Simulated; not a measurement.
# Scatterers in a linear Be chain, part 3 of 3

Wanted: T(E), conductance and thermopower of the chain with each of a few defects.

DFT PBE, plane waves, PAW; relaxation of a chain's period (the session's first sound run).

So far, conductance of the junction (G₀): step 5 (the open system, 16 atoms, spin collinear, start atoms) 3.7e-6; step 7 (the open system, 17 atoms, spin none, start network) 3.4e-5.

In doubt: warnings of the run leave room for a lower electronic state (steps 8, 10), so energies may not be the lowest and differences between runs may mislead.

### Step 8. Relaxation of the scattering region, 18 atoms, spin collinear, start atoms

This step: DFT PBE, plane waves, PAW; relaxation of a junction in a chain, ends held.

System of this step: linear Be chain, NO placed at the side, top site. The cell holds 18 atoms: 16 Be, 1 N and 1 O. Its edges and angles: a = 7.500 Å, b = 7.500 Å, c = 34.489 Å, α = 90.0°, β = 90.0°, γ = 90.0°. Regions: held atoms, 7 atoms (7 Be); free atoms, 11 atoms (9 Be, 1 N and 1 O). Vacuum lies along a and b. The structure's axis is c.

11 atoms at the defect are free to relax, while 7 stay where the perfect chain has them, so that the ends still repeat as a lead.

input.yaml reads:

```yaml
crystal:
  lattice:
    - [7.5, 0.0, 0.0]
    - [0.0, 7.5, 0.0]
    - [0.0, 0.0, 34.4886214852]
  atoms:
    - { symbol: Be, position: [0.5, 0.5, 0.0] }
    - { symbol: Be, position: [0.5, 0.5, 0.0625] }
    - { symbol: Be, position: [0.5, 0.5, 0.125] }
    - { symbol: Be, position: [0.5, 0.5, 0.1875] }
    - { symbol: Be, position: [0.5, 0.5, 0.25] }
    - { symbol: Be, position: [0.5, 0.5, 0.3125] }
    - { symbol: Be, position: [0.5, 0.5, 0.375] }
    - { symbol: Be, position: [0.5, 0.5, 0.4375] }
    - { symbol: Be, position: [0.5, 0.5, 0.5] }
    - { symbol: Be, position: [0.5, 0.5, 0.5625] }
    - { symbol: Be, position: [0.5, 0.5, 0.625] }
    - { symbol: Be, position: [0.5, 0.5, 0.6875] }
    - { symbol: Be, position: [0.5, 0.5, 0.75] }
    - { symbol: Be, position: [0.5, 0.5, 0.8125] }
    - { symbol: Be, position: [0.5, 0.5, 0.875] }
    - { symbol: Be, position: [0.5, 0.5, 0.9375] }
    - { symbol: "N", position: [0.5, 0.715986667, 0.5], spin: 0.3 }
    - { symbol: O, position: [0.5, 0.871986667, 0.514497535], spin: 0.3 }
magnetization:
  spin_polarized: true
kpoints:
  mp_grid: { grid: [1, 1, 2] }
scf:
  occupations: { method: fermi_dirac, width: 0.05 }
hamiltonian:
  xc: pbe
relax:
  constraints: [{ sites: [0, 1, 2, 3, 13, 14, 15] }]
  f_tol: 0.03
  max_steps: 40
```

Command:

```bash
dft run input.yaml --threads 4 --pin off --max-ram 8192MiB --backend cpu --events-out ev --progress --plain --runs-dir out
```

Run time: 5.9 min. Hardware: 4 threads of Intel Xeon Platinum 8488C (Sapphire Rapids), shared host; peak memory 2.6 GiB.

The steps of the relaxation (22 of 32):

```
step  energy less that of the first step (eV)  largest force component (eV/Å)
   1                                   0.0000                          3.3277
   2                                  -0.4566                          1.8329
   4                                  -0.8387                          1.3005
   5                                  -1.0123                          1.2983
   7                                  -1.5171                          1.0725
   8                                  -1.8509                          1.0434
  10                                  -2.1550                          0.2948
  11                                  -2.1787                          0.5396
  13                                  -2.2164                          0.5163
  14                                  -2.2530                          0.3078
  16                                  -2.3376                          0.3453
  17                                  -2.3510                          0.3574
  19                                  -2.3697                          0.0605
  20                                  -2.3726                          0.0550
  22                                  -2.3744                          0.0449
  23                                  -2.3750                          0.0499
  25                                  -2.3756                          0.0850
  26                                  -2.3741                          0.1359
  28                                  -2.3783                          0.0407
  29                                  -2.3786                          0.0524
  31                                  -2.3789                          0.0159
  32                                  -2.3789                          0.0160
```

Relaxation steps 21, 26 were tried and not accepted.

The run keeps the 2 symmetry operations that it works with, so distortions that break them were not tested.

The atoms that moved most (Å):

```
atom     dx     dy      dz  length
Be10  0.000  2.530   0.532   2.585
 Be9  0.000  2.192  -0.406   2.229
Be11  0.000  1.681   0.287   1.705
 O18  0.000  0.978   1.232   1.573
 Be8  0.000  1.529  -0.230   1.546
 N17  0.000  0.931   1.086   1.430
 Be7  0.000  0.927  -0.121   0.935
Be12  0.000  0.880   0.122   0.889
```

The relaxed structure:

```
Be N O
1.0
     7.50000    0.00000    0.00000
     0.00000    7.50000    0.00000
     0.00000    0.00000   34.48862
Be N O
16 1 1
Cartesian
  3.7500 3.7500 0.0000
  3.7500 3.7500 2.1555
  3.7500 3.7500 4.3111
  3.7500 3.7500 6.4666
  3.7500 3.8861 8.6036
  3.7500 4.1988 10.7240
  3.7500 4.6772 12.8124
  3.7500 5.2785 14.8587
  3.7500 5.9415 16.8378
  3.7500 6.2799 19.9320
  3.7500 5.4307 21.8420
  3.7500 4.6303 23.8325
  3.7500 4.0333 25.8964
  3.7500 3.7500 28.0220
  3.7500 3.7500 30.1775
  3.7500 3.7500 32.3331
  3.7500 6.3004 18.3301
  3.7500 7.5182 18.9764
```

Numbers from this step:

| Item | Value |
| --- | --- |
| energy at zero smearing | -2398.3762 eV |
| total moment | 0.8351 μB |
| absolute moment | 3.052 μB |

Site moment by atom:

```
atom  site moment (μB)
 Be1             0.000
 Be2             0.000
 Be3             0.000
 Be4             0.000
 Be5             0.000
 Be6             0.000
 Be7            -0.001
 Be8            -0.002
 Be9             0.011
Be10            -0.005
Be11             0.000
Be12             0.000
Be13            -0.001
Be14             0.000
Be15             0.001
Be16             0.001
 N17             0.199
 O18             0.221
```

The largest force component on a free atom ends at 0.016 eV/Å, under the limit of 0.03. N ends nearest to O at 1.38 Å, Be at 1.53 Å and Be at 1.60 Å; its sphere holds +0.20 μB. 7 atoms of the wire itself, hydrogen apart, moved by over 0.45 Å, up to 2.59 Å.

### Step 9. Transmission, 18 atoms, spin collinear, start atoms

This step: DFT PBE, plane waves, PAW; transmission of a junction in a chain.

The transmission is computed for this geometry, now with spin, unlike the transmission run before, since moments are present or seeded here.

input.yaml reads:

```yaml
crystal:
  lattice:
    - [7.5, 0.0, 0.0]
    - [0.0, 7.5, 0.0]
    - [0.0, 0.0, 34.4886214852]
  atoms:
    - { symbol: Be, position: [0.5, 0.5, 0.0] }
    - { symbol: Be, position: [0.5, 0.5, 0.0625] }
    - { symbol: Be, position: [0.5, 0.5, 0.125] }
    - { symbol: Be, position: [0.5, 0.5, 0.1875] }
    - { symbol: Be, position: [0.5, 0.5181405189, 0.2494629871] }
    - { symbol: Be, position: [0.5, 0.5598398531, 0.3109422362] }
    - { symbol: Be, position: [0.5, 0.6236315083, 0.3714962164] }
    - { symbol: Be, position: [0.5, 0.7038057288, 0.4308295382] }
    - { symbol: Be, position: [0.5, 0.7922053565, 0.4882143329] }
    - { symbol: Be, position: [0.5, 0.8373244065, 0.5779288592] }
    - { symbol: Be, position: [0.5, 0.7240958221, 0.6333104717] }
    - { symbol: Be, position: [0.5, 0.6173728796, 0.6910259072] }
    - { symbol: Be, position: [0.5, 0.5377760818, 0.7508685765] }
    - { symbol: Be, position: [0.5, 0.5, 0.8125] }
    - { symbol: Be, position: [0.5, 0.5, 0.875] }
    - { symbol: Be, position: [0.5, 0.5, 0.9375] }
    - { symbol: "N", position: [0.5, 0.8400564608, 0.5314833767], spin: 0.6 }
    - { symbol: O, position: [0.5, 1.0024225513, 0.5502217882], spin: 0.66 }
magnetization:
  spin_polarized: true
kpoints:
  mp_grid: { grid: [1, 1, 4] }
scf:
  occupations: { method: fermi_dirac, width: 0.05 }
hamiltonian:
  xc: pbe
output:
  transmission:
    e_range: [-2, 2]
    de: 0.035
    kmesh: [1, 1]
    reduced_basis: true
    leads: [[15, 0]]
  dos: { projected: true, e_range: [-4, 3] }
  write_potential: true
  write_density: true
  volumetric_format: npy
```

Elapsed: 3.1 min, on 4 threads; peak memory 2.5 GiB; 11 min of CPU time.

This step gave:

* energy at zero smearing: -2398.3767 eV
* total moment: 0.8318 μB
* absolute moment: 3.075 μB
* step of the lead's Hamiltonian: 15 meV
* slowest decay in the lead at the energy nearest the Fermi level: 0.1245 Å⁻¹
* conductance of the junction: 1.64e-5 G₀

Transmission against energy, zero at the Fermi level:

```
energy (eV)  spin up  spin down
     -2.000    0.411     0.0142
     -1.965    0.690     0.0199
     -1.790   0.0465      0.354
     -1.755   0.0349      0.745
     -1.615   0.0161     0.0821
     -1.405  0.00838     0.0170
     -1.195  0.00563    0.00831
     -0.985  0.00450    0.00572
     -0.810  0.00390    0.00472
     -0.600  0.00295    0.00359
     -0.390  0.00246    0.00315
     -0.215  0.00667    0.00960
     -0.005        0          0
      0.205        0          0
      0.415   1.3e-5     2.1e-5
      0.590   1.7e-4     4.6e-4
      0.800  0.00123    0.00206
      1.010  0.00441    0.00594
      1.185  0.00864     0.0106
      1.395   0.0151     0.0177
      1.605   0.0223     0.0257
      1.815   0.0299     0.0340
```

Open channels of the lead against energy, zero at the Fermi level:

```
energy (eV)  spin up  spin down
     -2.000        1          1
     -1.790        1          1
     -1.615        1          1
     -1.405        1          1
     -1.195        1          1
     -0.985        1          1
     -0.810        1          1
     -0.600        1          1
     -0.390        1          1
     -0.215        1          1
     -0.005        0          0
      0.205        0          0
      0.415        2          2
      0.590        2          2
      0.800        2          2
      1.010        2          2
      1.185        2          2
      1.395        2          2
      1.605        2          2
      1.815        2          2
```

Projected DOS an atom over height of the atomic layer and energy from the Fermi level.  broadened by a Gaussian of 0.15 eV, since few k-points sample the long cell.

Ten even steps from '0' (0.00 states/eV) to '9' (1.57 states/eV), each cell a mean:
```
000000000000000000
000000000000000000
000000000000000000
000000000000000000
000000000110000000
000000000651000000
000000001325000000
000100002003001100
000111001001011100
210012002541021001
012102202751120021
111101201211220121
210210301661310310
122120211991302202
112121212451403122
212212121000403030
121314041000521212
223233161000450423
232341461000362242
333323650000155234
555567620000047645
888874200000015899
```
Columns: height of the atomic layer (Å) from 0 to 32.3 (not evenly spaced); rows upwards: energy from the Fermi level (eV) from -3.98 to 1.47.

Site moment by atom:

```
atom  site moment (μB)
 Be1             0.000
 Be2             0.000
 Be3             0.000
 Be4             0.000
 Be5             0.000
 Be6             0.000
 Be7            -0.001
 Be8            -0.002
 Be9             0.011
Be10            -0.005
Be11            -0.001
Be12             0.000
Be13             0.001
Be14             0.000
Be15            -0.001
Be16            -0.001
 N17             0.199
 O18             0.220
```

The conductance is 1.6e-5 G₀, with 0 spin-up and 0 spin-down channels open in the lead. The lead's Hamiltonian steps by 15.0 meV, which the program lets pass, though it counts in the error estimate. The largest term of the program's error estimate is 174 %.

### Step 10. A varied input: accuracy = "high"

This step: DFT PBE, plane waves, PAW; transmission of a junction in a chain; changed: accuracy = "high".

System of this step: linear Be chain, two Be replaced by Re, 3 periods apart. The cell holds 16 atoms: 14 Be and 2 Re. Cell: a = 7.500 Å, b = 7.500 Å, c = 36.469 Å, α = 90.0°, β = 90.0°, γ = 90.0°. Regions: held atoms, 8 atoms (8 Be); free atoms, 8 atoms (6 Be and 2 Re). Vacuum lies along a and b. The structure's axis is c.

The atoms of the transmission run (two Be replaced by Re, 3 periods apart) are kept and the input is varied, to see whether the result depends on it. The ELF is not written this time.

input.yaml, the sections that differ from step 9:

```yaml
crystal:
  lattice:
    - [7.5, 0.0, 0.0]
    - [0.0, 7.5, 0.0]
    - [0.0, 0.0, 36.4686214852]
  atoms:
    - { symbol: Be, position: [0.5, 0.5, 0.0] }
    - { symbol: Be, position: [0.5, 0.5, 0.059106672] }
    - { symbol: Be, position: [0.5, 0.5, 0.118213344] }
    - { symbol: Be, position: [0.5, 0.5, 0.177320016] }
    - { symbol: Be, position: [0.5, 0.5, 0.2424333158] }
    - { symbol: Be, position: [0.5, 0.5, 0.3073050412] }
    - { symbol: Be, position: [0.5, 0.5, 0.3710918684], spin: -0.09 }
    - { symbol: Re, position: [0.5, 0.5, 0.4348395403], spin: 1.99 }
    - { symbol: Be, position: [0.5, 0.5, 0.4989188242], spin: -0.05 }
    - { symbol: Be, position: [0.5, 0.5, 0.564631363], spin: -0.06 }
    - { symbol: Re, position: [0.5, 0.5, 0.6323453126], spin: -2.38 }
    - { symbol: Be, position: [0.5, 0.5, 0.6989965965], spin: -0.08 }
    - { symbol: Be, position: [0.5, 0.5, 0.763573313] }
    - { symbol: Be, position: [0.5, 0.5, 0.822679984] }
    - { symbol: Be, position: [0.5, 0.5, 0.881786656] }
    - { symbol: Be, position: [0.5, 0.5, 0.940893328] }
accuracy: high
# magnetization, kpoints, scf, hamiltonian, output: as in step 9
```

Run time: 2.8 min. Hardware: 4 threads; peak memory 2.8 GiB; 10 min of CPU time.

This step gave:

```yaml
energy_at_zero_smearing: -22988.2682 eV
total_moment: -1.394 μB
absolute_moment: 8.690 μB
step_of_the_lead_s_hamiltonian: 57.9 meV
slowest_decay_in_the_lead_at_the_energy_nearest_the_fermi_level: 0.1452 Å⁻¹
conductance_of_the_junction: 3.68e-6 G₀
```

Table of transmission by energy, zero at the Fermi level:

```
energy (eV)  spin up  spin down
     -2.000    0.838      0.963
     -1.895    0.774      0.942
     -1.790    0.703      0.888
     -1.685    0.643      0.804
     -1.615    0.614      0.748
     -1.510    0.585      0.665
     -1.405    0.460      0.592
     -1.370    0.715      0.571
     -1.300    0.621      0.534
     -1.195    0.591      0.498
     -1.090    0.557      0.484
     -0.985    0.522      0.483
     -0.915    0.501      0.477
     -0.810    0.454      0.431
     -0.705    0.354      0.333
     -0.600    0.211      0.231
     -0.495    0.102      0.160
     -0.390   0.0432      0.116
     -0.285   0.0123     0.0746
     -0.215        0          0
     -0.110        0          0
     -0.005        0          0
      0.100        0          0
      0.205   4.2e-4     7.6e-4
      0.310   4.9e-4     8.9e-4
      0.415   7.3e-4    0.00156
      0.485  0.00111    0.00269
      0.590  0.00250    0.00735
      0.695  0.00669     0.0240
      0.800   0.0196     0.0842
      0.905   0.0543      0.255
      1.010    0.123      0.593
      1.115    0.242       1.16
      1.185    0.381       1.59
      1.290    0.791       1.80
      1.395     1.49       1.61
      1.500     1.92       1.49
      1.535     1.92       1.49
      1.605     1.85       1.54
      1.710     1.76       1.70
      1.815     1.79       1.84
      1.850     1.81       1.85
      1.885     1.83       1.84
```

Open channels of the lead against energy, zero at the Fermi level:

```
energy (eV)  spin up  spin down
      -2.00        1          1
      -1.90        1          1
      -1.79        1          1
      -1.69        1          1
      -1.58        1          1
      -1.48        1          1
      -1.37        1          1
      -1.23        1          1
      -1.12        1          1
      -1.02        1          1
      -0.92        1          1
      -0.81        1          1
      -0.70        1          1
      -0.60        1          1
      -0.49        1          1
      -0.39        1          1
      -0.28        1          1
      -0.18        0          0
      -0.07        0          0
      -0.01        0          0
       0.07        0          0
       0.17        2          0
       0.28        2          2
       0.38        2          2
       0.48        2          2
       0.59        2          2
       0.69        2          2
       0.80        2          2
       0.91        2          2
       1.01        2          2
       1.11        2          2
       1.22        2          2
       1.36        2          2
       1.47        2          2
       1.57        2          2
       1.68        2          2
       1.78        2          2
       1.89        2          2
       1.99        2          2
```

It took 2.8 min against 3.1 min for the run it varies, and the conductance is 3.7e-6 G₀ against 3.7e-6 G₀.

The total moment, absolute moment, step of the lead's Hamiltonian and slowest decay in the lead at the energy nearest the Fermi level stay within 0.2 % plus 0.001 of the run it varies.

### Step 11. What came out

```json
{
 "conductance of the perfect wire": "0.00142 G₀",
 "conductance, two Be replaced by Re, 3 periods apart": "3.7e-6 G₀ (one error term of 479 %, so a rough value at best)",
 "conductance, Cl placed at the side, bridge site": "3.4e-5 G₀ (one error term of 62 %, so a rough value at best)",
 "conductance, NO placed at the side, top site": "1.6e-5 G₀ (one error term of 174 %, so a rough value at best)"
}
```

What this shows: Summed over the computed window, 43 % of the lead's open channels pass the defect; the conductance at 300 K is 3.7e-6 G₀. The undoped leads have a gap, so the conductance at their level is exponentially small; the transmission in the bands is what a gate or doping would reach. Transport is coherent and elastic here: the atoms are frozen, so scattering by vibrations plays no part. In 2 junction runs the lead taken from the cell conducts 0.00190 G₀ to 0.00299 G₀ against 0.00142 G₀ for the perfect chain's own run, a sign of another magnetic state or a shifted level there. With Cl placed at the side, bridge site and NO placed at the side, top site several atoms of the wire itself moved far in the relaxation, so the changed stretch between the held leads may scatter as well as the defect. Adsorbates are named by the site where they were placed; the distances after each relaxation show where they ended. The free region is short: held atoms still bear up to 0.9 eV/Å after a relaxation, and in that cell it isn't centred on the defect. Spin-orbit coupling is left out, which matters for the bands of heavy atoms. No search over magnetic orders was made; another may lie lower. In 2 runs the program finds the step of the lead's Hamiltonian too large, so longer leads may change the transmission. One term of the program's error estimate for a conductance, of a junction or of the perfect wire, reaches 480 % in this session. The program warns that another magnetic order came up in at least one run, so relaxation and transmission may not share one magnetic state, and it may not be the lowest. A cell with an odd number of electrons ran without spin; a level of the scatterer near the Fermi level could split if spin were allowed. The program marked the mesh across the current as unconverged (a run): one point across may be too few, as where atoms come near their images or a face has no vacuum. The lead's cell of one atom keeps the chain straight and evenly spaced; a zigzag or dimerised form may lie lower. The second SCF at the leads' temperature was given up in a run, so its level rests on the typed smearing.

[Logs are printed without paths, hosts, clocks, repeated set-up lines and the standing remarks that a program may print on its own settings, such as how far it seeks lower states.]

[Hosts, paths, dates, database ids (printed as entryN), source tags and the programs' standing remarks are cut or masked in the printed files.]
